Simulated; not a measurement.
# Bands, cutoff and cost in G0W0 for In2S3 (alpha (ferroelectric) quintuple layer)

How do accuracy and time trade against each other in G0W0 on In2S3 (alpha (ferroelectric) quintuple layer)?

Program: an electronic-structure code. Level of theory: G0W0 on PBE, plane waves, PAW; PAW set soft_1. Results are calculated unless marked as measured.

### Step 1. The structure

The cell holds 5 atoms: 3 S and 2 In. Cell: a = 3.928 Å, b = 3.928 Å, c = 36.000 Å, α = 90.0°, β = 90.0°, γ = 120.0°. Vacuum lies along c.

The structure was relaxed with PBE. The runs that relaxed it are not among those shown. The Coulomb interaction is cut off across the vacuum.

### Step 2. 94 empty bands, screening to 19.5 eV

G0W0 replaces the xc potential by the self-energy, built once from these orbitals. Only a window of levels is corrected, while the sums run over the empty bands that the input names. This step takes PAW set soft_1 files.

File input.yaml:

```yaml
crystal:
  lattice:
    - [3.9282506476, 0.0, 0.0]
    - [-1.9641253238, 3.4019648532, 0.0]
    - [0.0, 0.0, 36.0]
  atoms:
    - { symbol: S, position: [0.0, 0.0, 0.5887196064] }
    - { symbol: In, position: [0.3333333333, 0.6666666667, 0.556910263] }
    - { symbol: S, position: [0.3333333333, 0.6666666667, 0.4899524445] }
    - { symbol: In, position: [0.6666666667, 0.3333333333, 0.4447560755] }
    - { symbol: S, position: [0.0, 0.0, 0.4112803936] }
  periodic: [true, true, false]
kpoints:
  mp_grid: { grid: [6, 6, 1] }
hamiltonian:
  xc: pbe
  pseudopotentials: { kind: paw, paw: { folder: soft_1 } }
scf:
  occupations: { method: fixed }
gw:
  n_empty_bands: 94
  ecut_chi: 19.5
  qp_bands: [v2, c2]
  qp_kpoints: band_edges
  screening: { model: contour_deformation }
```

Command:

```
$ dft run input.yaml --threads 4 --pin off --max-ram 17510MiB --backend cpu --events-out ev --progress --plain --runs-dir out
```

Numbers of over 12 decimals in the logs are rounded to 6 here.

Output:

```text
Engine: dft, aarch64-unknown-linux-gnu
Pseudopotentials: kind: paw
Pseudopotential: S, paw, valence charge 6, recommended cutoff 420 eV (normal), soft_1/S.paw
Pseudopotential: In, paw, valence charge 13, recommended cutoff 420 eV (normal), soft_1/In.paw
Functional definition: PBE
  parameter kappa = 0.804
  parameter beta = 0.066725
  exchange = pbe_x(kappa = kappa, mu = beta*pi^2/3)
  correlation = pbe_c(beta = beta)
Crystal: 5 atoms, lattice volume = 481.096 Å³
Basis set: ecut = 420 eV, 9529 PW (Γ)
Bands: 27, of which v1, the nominal top of the filled ones, is band 22 counted from 1 (21 counted from 0)
Symmetry: 6 space group operations
Space group: P3m1 (ITA 156), of the structure as read, at distance tolerance 7.8e-5 Å
k-points: 7 of 36 (time reversal used)
Non-local potential: S, projectors of the file, l = 0: 2, l = 1: 2, l = 2: 1
Non-local potential: In, projectors of the file, l = 0: 2, l = 1: 2, l = 2: 2, l = 3: 1
PAW form: soft (Blöchl's): semilocal exchange-correlation on the pseudo side does not see the compensation charge
PAW one-centre angular grid: S, 110 points (default); XC on 64 Gauss nodes
PAW one-centre angular grid: In, 590 points (default); XC on 64 Gauss nodes
Initial density: superposition of atomic densities (neutral atoms: chi_scale 0, normalization atom)
Initial wavefunctions: pseudopotential atomic-orbital guess
Functional: x = pbe(κ = 0.804, μ = 0.219515), c = pbe(β = 0.066725)
SCF iter   1: F=—  HF=-13906.014745 eV  |F-HF|=—  |Δ(HF+E_count)|=         —  Δρ=2.11e-2  dr2=4.84e0  ethr=3.10e-3  ⟨swp⟩=7.7  Hψ=1057  notcnv=0  defer=21
preconditioner: auto → Resta (q_TF=auto, 1.831 Å⁻¹)  ε∞=1.8  [insulator: Δε(μ)=2.303 eV  Ē_g=12.757 eV  n_scr=20 (ndim 8)  ℏωp=11.2 eV  f_vac=0.715  ε∞_Penn≈1.8  vacuum switching on, ρ_ref=1.2e-2 e/Å³]
SCF iter   2: F=—  HF=-13905.023713 eV  |F-HF|=—  |Δ(HF+E_count)|=   9.91e-1  Δρ=1.09e-2  dr2=4.48e0  ethr=3.10e-3  ⟨swp⟩=6.1  Hψ=624  notcnv=0  defer=21
SCF iter   3: F=—  HF=-13905.067411 eV  |F-HF|=—  |Δ(HF+E_count)|=   4.37e-2  Δρ=8.61e-3  dr2=3.06e0  ethr=3.10e-3  ⟨swp⟩=6.1  Hψ=498  notcnv=0  defer=21
SCF iter   4: F=—  HF=-13904.795941 eV  |F-HF|=—  |Δ(HF+E_count)|=   2.71e-1  Δρ=5.13e-3  dr2=7.65e-1  ethr=3.10e-3  ⟨swp⟩=3.3  Hψ=272  notcnv=0  defer=21
SCF iter   5: F=—  HF=-13904.720064 eV  |F-HF|=—  |Δ(HF+E_count)|=   7.59e-2  Δρ=1.61e-3  dr2=4.71e-2  ethr=1.74e-3  ⟨swp⟩=3.1  Hψ=283  notcnv=0  defer=21
SCF iter   6: F=—  HF=-13904.712140 eV  |F-HF|=—  |Δ(HF+E_count)|=   7.92e-3  Δρ=4.93e-4  dr2=7.13e-3  ethr=1.07e-4  ⟨swp⟩=4.3  Hψ=466  notcnv=0  defer=21
SCF iter   7: F=—  HF=-13904.711749 eV  |F-HF|=—  |Δ(HF+E_count)|=   3.91e-4  Δρ=2.39e-4  dr2=1.05e-3  ethr=1.62e-5  ⟨swp⟩=3.0  Hψ=337  notcnv=0  defer=21
SCF iter   8: F=—  HF=-13904.711707 eV  |F-HF|=—  |Δ(HF+E_count)|=   4.13e-5  Δρ=6.90e-5  dr2=8.85e-5  ethr=2.40e-6  ⟨swp⟩=3.6  Hψ=411  notcnv=0  defer=21
SCF iter   9: F=—  HF=-13904.711719 eV  |F-HF|=—  |Δ(HF+E_count)|=   1.15e-5  Δρ=3.00e-5  dr2=1.99e-5  ethr=2.01e-7  ⟨swp⟩=2.4  Hψ=338  notcnv=0  defer=21
SCF iter  10: F=—  HF=-13904.711722 eV  |F-HF|=—  |Δ(HF+E_count)|=   2.87e-6  Δρ=8.48e-6  dr2=5.45e-7  ethr=4.53e-8  ⟨swp⟩=3.3  Hψ=338  notcnv=0  defer=21
SCF iter  11: F=-13904.711722 eV  HF=-13904.711722 eV  |F-HF|=2.95e-8  |Δ(HF+E_count)|=   2.36e-7  Δρ=2.52e-6  dr2=7.20e-8  ethr=2.27e-10  ⟨swp⟩=21.9  Hψ=1428  notcnv=0
SCF 1 converged in 11 iterations: F = -13904.711722 eV  dr2 = 7.20e-8
  greatest PAW one-centre occupation: 0.985 electrons in one spin orbital (limit 2), on the In atom at site 3 (counted from 0), in its partial waves of l = 2
NSCF: frozen V_eff on 7 k-points
G₀W₀ screening: q 1/7
[... further progress lines ...]
SCF converged after 11 iterations
Free energy (F): -13904.711722 eV
Harris-Foulkes:  -13904.711722 eV  (|F-HF|=2.95e-8)
Internal energy: -13904.711722 eV  (E = F + TS)
E sigma→0 (E₀):  -13904.711722 eV
Fermi energy:    -6.335027 eV
--- Per-component energies (eV) ---
  E_band       = -667.586752
  E_kinetic    = 751.189904
  E_local      = -85551.263818  (includes V_loc(G=0)·N_el)
  E_nonlocal   = 759.467409
  E_hartree    = 42192.039557
  E_xc         = -548.922834
  E_vxc        = -422.262947  (∫ρ·V_xc dr)
  E_paw        = -10248.218650  (= ΣΔE_a)
  E_vpaw       = -588.792952  (= ΣTr[D̂ρ^β])
  E_aug_tail   = 0.000292  (compensation charges beyond the density's cutoff)
  E_ewald      = 38740.996417
  E_smearing   = -0.000000  (= −TS)
  E_closure    = -0.000000  (closes the sum)
  Σ components = -13904.711722   (vs F -13904.711722, Δ=0.00e0)
--- Band table (eV; the first three rows and the last of 7) ---
  k-point 0: bands = [... 18 lower, -6.7155, -6.7155, -6.4111, -6.4111, -5.1723, -3.7082, -2.0896 (-2.0896°), -1.1169, ... 1 higher]
  k-point 1: bands = [... 18 lower, -7.2440, -7.1596, -6.7775, -6.3350, -4.3412, -3.0722, -2.0051 (-2.0051°), -1.2299, ... 1 higher]
  k-point 2: bands = [... 18 lower, -7.8749, -7.7440, -6.8055, -6.4053, -4.0614, -3.4855, -2.6833, -0.9163, ... 1 higher]
  k-point 6: bands = [... 18 lower, -8.3569, -8.2989, -7.6705, -6.4842, -3.4062, -3.2729, -1.8680, -0.9529, ... 1 higher]
  ° read free of the cell's end (the report's vacuum.weakly_bound_levels)
--- G₀W₀: contour deformation, 6 samples at zero and on the imaginary axis and 2 off it, 36 q-points, 94 empty bands' worth ---
  eigenvalues of the whole cell's RPA ε∞ on this k-mesh (on a slab, of 1 + 4πα/V) = 1.2106, 2.5276, 2.5276; static W/v taken at q = 0 is 0.561413
  gw.qp_kpoints: band_edges: 7 of 7 stored k-points solved, in 1 pass; an edge of the gap read off the rows below is read off those points alone
  `?` marks the rows in doubt; gw_qp.tsv's column doubts and the gw_qp event give each row's grounds
    ik  band        ε_KS         Σx   Σc(E_QP)       V_xc       Z   E_QP_lin       E_QP  E_QP is
     0    21     -6.4111   -18.6029     2.5140   -15.9677  0.7429    -6.5326    -6.5322  root
     0    22     -6.4111   -18.6029     2.5140   -15.9677  0.7429    -6.5326    -6.5322  root
     0    23     -5.1723   -10.1044    -2.3569   -13.5577  0.7841    -4.0288    -4.0759  root
     0    24     -3.7082   -10.0099    -2.7632   -14.0121  0.7839    -2.4203    -2.4692  root
     1    21     -6.7775   -17.5936     2.7334   -14.6393  0.7281    -7.0002    -6.9984  root
     1    22     -6.3350   -18.4417     2.5331   -15.7881  0.7463    -6.4560    -6.4556  root
     1    23     -4.3412   -10.5812    -2.5958   -14.4755  0.7757    -2.9901    -3.0427  root
     1    24     -3.0722   -10.4045    -2.8995   -14.6815  0.7710    -1.6210    -1.6947  root
     2    21     -6.8055   -17.5083     2.7809   -14.4957  0.7198    -7.0393    -7.0371  root
     2    22     -6.4053   -18.3870     2.5704   -15.6648  0.7456    -6.5577    -6.5570  root
     2    23     -4.0614    -9.6827    -2.8096   -13.8138  0.7792    -2.6758    -2.7399  root
     2    24     -3.4855    -9.5247    -2.8888   -13.6979  0.7760    -2.1377    -2.2011  root
     3    21     -6.7874   -17.4595     2.7942   -14.4294  0.7180    -7.0257    -7.0234  root
     3    22     -6.4606   -18.3794     2.5916   -15.6192  0.7448    -6.6300    -6.6291  root
     3    23     -4.2465    -9.3512    -2.7445   -13.3484  0.7826    -2.9462    -2.9938  root
     3    24     -3.7976    -9.6235    -2.7833   -13.6930  0.7795    -2.4525    -2.5115  root
     4    21     -6.9307   -17.8809     2.5692   -15.1300  0.7347    -7.1135    -7.1123  root
     4    22     -6.6218   -17.6761     2.7186   -14.7273  0.7314    -6.8537    -6.8519  root
     4    23     -3.7058   -10.9071    -2.8697   -15.2335  0.7675    -2.1608    -2.2491  root
     4    24     -3.0152    -9.9019    -2.9673   -14.2142  0.7676    -1.5956    -1.6701  root
     5    21     -7.1859   -17.7073     2.6418   -14.8441  0.7277    -7.4095    -7.4073  root
     5    22     -6.5418   -17.7077     2.7455   -14.7384  0.7292    -6.7675    -6.7657  root
     5    23     -3.6196   -10.3027    -2.8698   -14.5916  0.7725    -2.1192    -2.2004  root
     5    24     -3.3839    -9.5875    -2.8818   -13.7506  0.7733    -2.0380    -2.1026  root
     6    21     -7.6705   -17.7191     2.6111   -14.8832  0.7277    -7.8979    -7.8953  root
     6    22     -6.4842   -17.7124     2.7823   -14.7095  0.7274    -6.7065    -6.7048  root
     6    23     -3.4062    -8.8244    -2.8698   -12.8572  0.7774    -2.1795    -2.2432  root ?
     6    24     -3.2729   -10.5103    -3.0876   -15.1074  0.7668    -1.6592    -1.7633  root ?
```

Elapsed: 34 s, on 4 threads of Arm Neoverse V2, shared host; peak memory 1.3 GiB.

The column dr2 measures how far the density is from self-consistency, as an energy; F and HF (Harris–Foulkes) agree once it is small.

Numbers from this step:

```
bands summed                                 : 116
plane waves in the screening matrix          : 115
q-points in the mesh                         : 36
G0W0 gap on the mesh                         : 2.380 eV
k of the valence top                         : 0, 0.1667, 0
k of the conduction bottom                   : 0, 0, 0
starting gap on the mesh                     : 1.163 eV
Z at the valence top                         : 0.7463
Z at the conduction bottom                   : 0.7841
least direct G0W0 gap on the computed points : 2.456 eV
```

The gap on the mesh goes from 1.16 eV to 2.38 eV, a correction of +1.22 eV. Between the two edge states, bare exchange in place of the xc potential would open the gap by 6.11 eV, and correlation takes back 4.89 eV.

### Step 3. 266 empty bands, screening to 39 eV

Bands and screening cutoff are moved together, since each hides the error of the other.

Edit input.yaml of step 2 so:

```diff
@@ -20,4 +20,4 @@
 gw:
-  n_empty_bands: 94
-  ecut_chi: 19.5
+  n_empty_bands: 266
+  ecut_chi: 39.0
   qp_bands: [v2, c2]
```

Output:

```text
[...]
Crystal: 5 atoms, lattice volume = 481.096 Å³
Basis set: ecut = 420 eV, 9529 PW (Γ)
Bands: 27, of which v1, the nominal top of the filled ones, is band 22 counted from 1 (21 counted from 0)
Symmetry: 6 space group operations
[...]
k-points: 7 of 36 (time reversal used)
[...]
SCF iter   1: F=—  HF=-13906.014745 eV  |F-HF|=—  |Δ(HF+E_count)|=         —  Δρ=2.11e-2  dr2=4.84e0  ethr=3.10e-3  ⟨swp⟩=7.7  Hψ=1057  notcnv=0  defer=21
[...]
SCF iter  11: F=-13904.711722 eV  HF=-13904.711722 eV  |F-HF|=2.95e-8  |Δ(HF+E_count)|=   2.36e-7  Δρ=2.52e-6  dr2=7.20e-8  ethr=2.27e-10  ⟨swp⟩=21.9  Hψ=1428  notcnv=0
SCF 1 converged in 11 iterations: F = -13904.711722 eV  dr2 = 7.20e-8
[...]
NSCF: frozen V_eff on 7 k-points
G₀W₀ screening: q 1/7
[... further progress lines ...]
SCF converged after 11 iterations
Free energy (F): -13904.711722 eV
[...]
Internal energy: -13904.711722 eV  (E = F + TS)
E sigma→0 (E₀):  -13904.711722 eV
Fermi energy:    -6.335027 eV
[...]
--- Band table (eV; the first three rows and the last of 7) ---
  k-point 0: bands = [... 18 lower, -6.7155, -6.7155, -6.4111, -6.4111, -5.1723, -3.7082, -2.0896 (-2.0896°), -1.1169, ... 1 higher]
  k-point 1: bands = [... 18 lower, -7.2440, -7.1596, -6.7775, -6.3350, -4.3412, -3.0722, -2.0051 (-2.0051°), -1.2299, ... 1 higher]
  k-point 2: bands = [... 18 lower, -7.8749, -7.7440, -6.8055, -6.4053, -4.0614, -3.4855, -2.6833, -0.9163, ... 1 higher]
  k-point 6: bands = [... 18 lower, -8.3569, -8.2989, -7.6705, -6.4842, -3.4062, -3.2729, -1.8680, -0.9529, ... 1 higher]
  ° read free of the cell's end (the report's vacuum.weakly_bound_levels)
[...]
bands read: the sum over 288 bands ends inside a degenerate multiplet in 1 slot, whose members it reads at an even weight; the widest, k=0: bands 288 to 289 (counted from 1) at 1/2 each
[...]
0    21     -6.4111   -18.6029     2.3351   -15.9677  0.7329    -6.7138    -6.7112  root
     0    22     -6.4111   -18.6029     2.3351   -15.9677  0.7329    -6.7138    -6.7112  root
     0    23     -5.1723   -10.1044    -2.6224   -13.5577  0.7760    -4.3248    -4.3414  root
     0    24     -3.7082   -10.0099    -3.0770   -14.0121  0.7767    -2.7599    -2.7831  root
     1    21     -6.7775   -17.5936     2.5719   -14.6393  0.7190    -7.1655    -7.1598  root
     1    22     -6.3350   -18.4417     2.3520   -15.7881  0.7360    -6.6391    -6.6366  root
     1    23     -4.3412   -10.5812    -2.9099   -14.4755  0.7666    -3.3261    -3.3568  root
     1    24     -3.0722   -10.4045    -3.2435   -14.6815  0.7625    -1.9992    -2.0388  root
[...]
6    21     -7.6705   -17.7191     2.4462   -14.8832  0.7209    -8.0678    -8.0602  root
     6    22     -6.4842   -17.7124     2.6136   -14.7095  0.7178    -6.8790    -6.8734  root
     6    23     -3.4062    -8.8244    -3.1523   -12.8572  0.7704    -2.5013    -2.5257  root
     6    24     -3.2729   -10.5103    -3.4372   -15.1074  0.7576    -2.0444    -2.1131  root
```

Elapsed: 1.9 min, on 4 threads; peak memory 3.4 GiB; 7.1 min of CPU time.

This step gave:

| Property | Result |
| --- | --- |
| bands summed | 288 |
| plane waves in the screening matrix | 217 |
| q-points in the mesh | 36 |
| G0W0 gap on the mesh | 2.295 eV |
| k of the valence top | 0, 0.1667, 0 |
| k of the conduction bottom | 0, 0, 0 |
| starting gap on the mesh | 1.163 eV |
| Z at the valence top | 0.7360 |
| Z at the conduction bottom | 0.7760 |
| least direct G0W0 gap on the computed points | 2.370 eV |

Against the run with 6×6×1 mesh, 94 empty bands, screening to 19.5 eV, PAW set soft_1 files, the gap moves by −0.08 eV.

### Step 4. 572 empty bands, screening to 65 eV

Edit input.yaml of step 3 so:

```diff
@@ -19,5 +19,6 @@
   occupations: { method: fixed }
+  convergence: { dr2_threshold: 1.0e-10 }
 gw:
-  n_empty_bands: 266
-  ecut_chi: 39.0
+  n_empty_bands: 572
+  ecut_chi: 65.0
   qp_bands: [v2, c2]
```

Output:

```text
[...]
Crystal: 5 atoms, lattice volume = 481.096 Å³
Basis set: ecut = 420 eV, 9529 PW (Γ)
Bands: 27, of which v1, the nominal top of the filled ones, is band 22 counted from 1 (21 counted from 0)
Symmetry: 6 space group operations
[...]
k-points: 7 of 36 (time reversal used)
[...]
1    24     -3.0723   -10.4046    -3.5018   -14.6815  0.7584    -2.2780    -2.2971  root
[...]
6    21     -7.6707   -17.7191     2.2527   -14.8832  0.7162    -8.2711    -8.2539  root
     6    22     -6.4844   -17.7124     2.4108   -14.7096  0.7119    -7.0904    -7.0765  root
     6    23     -3.4062    -8.8247    -3.3722   -12.8574  0.7678    -2.7339    -2.7457  root
     6    24     -3.2730   -10.5102    -3.6856   -15.1074  0.7536    -2.3319    -2.3614  root
[key lines of the parts left out:]
SCF converged after 15 iterations
Free energy (F): -13904.711722 eV
Fermi energy:    -6.335184 eV
```

Wall time 8.3 min (4 threads); peak memory 7.2 GiB.

This step gave:

```
bands summed                                 : 594
plane waves in the screening matrix          : 605
G0W0 gap on the mesh                         : 2.325 eV
k of the valence top                         : 0, 0.1667, 0
k of the conduction bottom                   : 0, 0, 0
starting gap on the mesh                     : 1.163 eV
least direct G0W0 gap on the computed points : 2.395 eV
```

Against the run with 6×6×1 mesh, 266 empty bands, screening to 39 eV, PAW set soft_1 files, the gap moves by +0.03 eV.

### Step 5. Changing the k mesh: 3×3×1 mesh, 266 empty bands, screening to 39 eV, PAW set soft_1 files

Only the mesh changes. It samples the long-range screening, which converges on its own terms. Bands and cutoff differ from the step before, so it is read against an earlier run that matches them.

Edit input.yaml of step 4 so:

```diff
@@ -13,3 +13,3 @@
 kpoints:
-  mp_grid: { grid: [6, 6, 1] }
+  mp_grid: { grid: [3, 3, 1] }
 hamiltonian:
@@ -19,6 +19,5 @@
   occupations: { method: fixed }
-  convergence: { dr2_threshold: 1.0e-10 }
 gw:
-  n_empty_bands: 572
-  ecut_chi: 65.0
+  n_empty_bands: 266
+  ecut_chi: 39.0
   qp_bands: [v2, c2]
```

Output:

```text
[...]
Crystal: 5 atoms, lattice volume = 481.096 Å³
Basis set: ecut = 420 eV, 9529 PW (Γ)
Bands: 27, of which v1, the nominal top of the filled ones, is band 22 counted from 1 (21 counted from 0)
Symmetry: 6 space group operations
[...]
k-points: 3 of 9 (time reversal used)
[...]
1    23     -3.9993    -9.6296    -3.3575   -13.7831  0.7503    -3.1759    -3.2033  root
     1    24     -3.4363    -9.4953    -3.4257   -13.7081  0.7485    -2.6219    -2.6492  root
     2    21     -7.6097   -17.6028     2.5350   -14.8763  0.7351    -7.8055    -7.8012  root
     2    22     -6.4316   -17.6194     2.7069   -14.6947  0.7012    -6.6515    -6.6494  root
     2    23     -3.3556    -8.9028    -3.2881   -12.8686  0.7528    -2.6599    -2.6780  root
     2    24     -3.2044   -10.6433    -3.5011   -15.0902  0.7432    -2.2119    -2.2586  root
[key lines of the parts left out:]
SCF converged after 11 iterations
Free energy (F): -13904.433830 eV
Fermi energy:    -6.338795 eV
```

Run time: 33 s. Hardware: 4 threads; peak memory 2.4 GiB.

Numbers from this step:

| Item | Value |
| --- | --- |
| bands summed | 288 |
| plane waves in the screening matrix | 217 |
| G0W0 gap on the mesh | 2.029 eV |
| k of the valence top | 0, 0.3333, 0 |
| k of the conduction bottom | 0, 0, 0 |
| starting gap on the mesh | 1.228 eV |
| least direct G0W0 gap on the computed points | 2.043 eV |

Against the run with 6×6×1 mesh, 266 empty bands, screening to 39 eV, PAW set soft_1 files, the gap moves by −0.27 eV, while the start moved by +0.06 eV. A band edge is found at another k point on this mesh.

### Step 6. The runs together

Times are wall times on 4 threads of Arm Neoverse V2, shared host, good to a factor of about two.

| mesh | files | frequency | bands summed | cutoff (eV) | start (eV) | G0W0 (eV) | time | host memory (GiB) |
| --- | --- | --- | --- | --- | --- | --- | --- | --- |
| 6×6×1 | PAW set soft_1 | contour deformation | 116 | 19.5 | 1.163 | 2.380 | 34 s | 1.3 |
| 6×6×1 | PAW set soft_1 | contour deformation | 288 | 39 | 1.163 | 2.295 | 1.9 min | 3.4 |
| 6×6×1 | PAW set soft_1 | contour deformation | 594 | 65 | 1.163 | 2.325 | 8.3 min | 7.2 |
| 3×3×1 | PAW set soft_1 | contour deformation | 288 | 39 | 1.228 | 2.029 | 33 s | 2.4 |

The parts of the quasiparticle energy at the two band edges (eV; QP = start + Σx + Σc − Vxc):

| run | edge | start | Σx | Σc | Vxc | Z | QP |
| --- | --- | --- | --- | --- | --- | --- | --- |
| 116 bands | valence top | -6.33 | -18.44 | 2.53 | -15.79 | 0.75 | -6.46 |
| 116 bands | conduction bottom | -5.17 | -10.10 | -2.36 | -13.56 | 0.78 | -4.08 |
| 288 bands | valence top | -6.33 | -18.44 | 2.35 | -15.79 | 0.74 | -6.64 |
| 288 bands | conduction bottom | -5.17 | -10.10 | -2.62 | -13.56 | 0.78 | -4.34 |
| 594 bands | valence top | -6.34 | -18.44 | 2.12 | -15.79 | 0.73 | -6.86 |
| 594 bands | conduction bottom | -5.17 | -10.10 | -2.82 | -13.56 | 0.77 | -4.54 |

### Step 7. What came out

| Item | Value |
| --- | --- |
| 116 bands, 19.5 eV | 2.380 eV |
| 288 bands, 39 eV | 2.295 eV |
| 594 bands, 65 eV | 2.325 eV |
| mesh and start | 6×6×1, PBE |

In words: From 116 to 594 bands the gap moves by −0.06 eV while the time grows 15-fold. Σc changes by −0.41 eV at the valence top and −0.46 eV at the conduction bottom, so the levels themselves move more than the gap between them. The gap turns back along the series, so no limit is drawn from it. On the 3×3×1 mesh in place of 6×6×1 the gap differs by −0.27 eV, of which +0.06 eV is already in the start. The mesh in the plane is coarse for a sheet; gap and any exciton binding can still move on denser ones. The many-body steps are scalar-relativistic: spin-orbit coupling is not in them.

[Paths, hosts, dates, memory and timing lines, banners, echoed tables and standing remarks are left out of the program output.]

[Logs are printed without paths, hosts, clocks, repeated set-up lines and the standing remarks that a program may print on its own settings, such as how far it seeks lower states.]

[Runs of the session that timed out or met a known fault of the program may be left out.]

[Cells called generated may have been cut or substituted from an entry of the Crystallography Open Database or the Materials Project.]

[Hosts, paths, dates, database ids (printed as entryN), source tags and the programs' standing remarks are cut or masked in the printed files.]
